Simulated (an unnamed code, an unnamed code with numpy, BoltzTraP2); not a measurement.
## Ba2TeS (invented, CuAu-ordered zincblende type): |S| of electrons against n = N_ionised, fitted and tested on a withheld row

System: Ba2TeS (invented, CuAu-ordered zincblende type), 1 S, 1 Te and 2 Ba in the cell, space group P-4m2. Cell as run: a = 5.251, b = 5.251, c = 7.384 Å, angles 90.0, 90.0, 90.0°, 4 atoms. From the study “What limits the mobility in Ba2TeS (invented, CuAu-ordered zincblende type)”.

Method: DFT PBE, scalar-relativistic, plane waves, PAW (unnamed code). Settings shared by all rows: cutoff 420 eV. The relaxation-time mobilities include in-scattering, computed again from the inputs after a first pass without it. The continuum model cannot tell whether a carrier traps itself on a few atoms, as holes do in many halides and oxides. Two models stand side by side: the polaron model dresses the carrier and counts polar modes alone, while the relaxation-time model keeps the bare mass and adds acoustic and impurity scattering, so their mobilities need not agree. Hellwarth's formula also reads low where kT is well under the phonon energy, by about 3kT/2ħω. These are closed-form models on parabolic, isotropic bands, good for trends.

Parabolic valleys; elastic rates added, polar scattering with in-scattering (Rode's ladder).

The table, with one value held back:

```
n = N_ionised (cm⁻³)  |S| of electrons (μV/K)
            1.000e15                      979
            1.000e16                      782
            1.000e17                      589
            1.000e18                      403
            1.000e19                        ?
            1.000e20                       76
```

Q: Fit the rows given and predict the |S| of electrons at n = N_ionised = 1.000e19 cm⁻³.

**Law.** For a non-degenerate semiconductor the Seebeck coefficient moves by (k/e) ln 10 = 198 μV/K for each decade of carriers, a straight line in log10 n. Only rows with |S| over 200 μV/K (a picked bound, near the onset of degeneracy) and past any maximum of |S| are used. In symbols, S = c0 + c1 log10 n, with |S| of electrons in μV/K.

**Fit.** Least squares on 4 rows: the means are 16.5 for log10 n and 688.25 for the value; the sums about the means are Sxx = 5 and Sxy = -960.5. So c1 = Sxy/Sxx = -192.1 and c0 = 688.25 − c1 × 16.5 = 3857.9.

```
n = N_ionised (cm⁻³)  log10 n  computed    fit  computed − fit
            1.000e15       15       979  976.4             2.6
            1.000e16       16       782  784.3            -2.3
            1.000e17       17       589  592.2            -3.2
            1.000e18       18       403  400.1             2.9
```

The slope is -192 μV/K a decade, 97 % of the non-degenerate 198.

**Prediction.** At n = N_ionised = 1.000e19 cm⁻³, log10 n = 19, so the law predicts 208.0 μV/K. The computed value is 220 μV/K, 12.0 above the prediction (5.8 % of it). The row lies beyond the fitted rows, so this is an extrapolation. The miss is 4.3 times the rms residual of the fit, 2.8.

So the prediction fails: the law follows the fitted rows but not this one.

Measured cost of this study's runs, whether or not they are used above (Ba2TeS, 4 atoms), all on 2 threads of Arm Neoverse V2, shared host:

| program | run | level | k-mesh | cutoff | dense mesh | runs | wall time |
| --- | --- | --- | --- | --- | --- | --- | --- |
| unnamed code | SCF | PBE | 4×4×4 | 420 eV | – | 2 | 3.8 to 5.8 s each |
| unnamed code | cell relaxation | PBE | 4×4×4 | 420 eV | – | 1 | 23 s |
| unnamed code | cell relaxation | PBE | 6×6×4 | 420 eV | – | 2 | 30 to 53 s each |
| unnamed code | SCF, dense-mesh levels and bands, from a saved state | PBE | 6×6×4 | 420 eV | 12×12×8 | 1 | 46 s |
| unnamed code | SCF and states at listed k-points, from a saved state | PBE | 6×6×4 | 420 eV | – | 1 | 56 s |
| BoltzTraP2 | BoltzTraP2 interpolation and integration | PBE | – | – | 12×12×8 | 1 | 3.9 s |
| unnamed code | relaxation of atoms and states at listed k-points | PBE | 4×4×4 | 420 eV | – | 6 | 14 to 27 s each |
| unnamed code | DFPT phonons | PBE | 6×6×4 | 420 eV | – | 1 | 3.5 min |
| unnamed code | SCF | PBE, spin-orbit | 6×6×4 | 420 eV | – | 1 | 53 s |
| unnamed code | SCF, dense-mesh levels and bands, from a saved state | PBE, spin-orbit | 6×6×4 | 420 eV | 10×10×8 | 1 | 4.4 min |
| unnamed code | SCF and states at listed k-points, from a saved state | PBE, spin-orbit | 6×6×4 | 420 eV | – | 3 | 71 s to 6.2 min each |
| BoltzTraP2 | BoltzTraP2 interpolation and integration | PBE, spin-orbit | – | – | 10×10×8 | 1 | 3.2 s |

[Launcher and loader lines and one remark on files are left out of these logs.]

[Logs are printed without paths, hosts, clocks, repeated set-up lines and the standing remarks that a program may print on its own settings, such as how far it seeks lower states.]

[Hosts, paths, dates, database ids (printed as entryN), source tags and the programs' standing remarks are cut or masked in the printed files.]
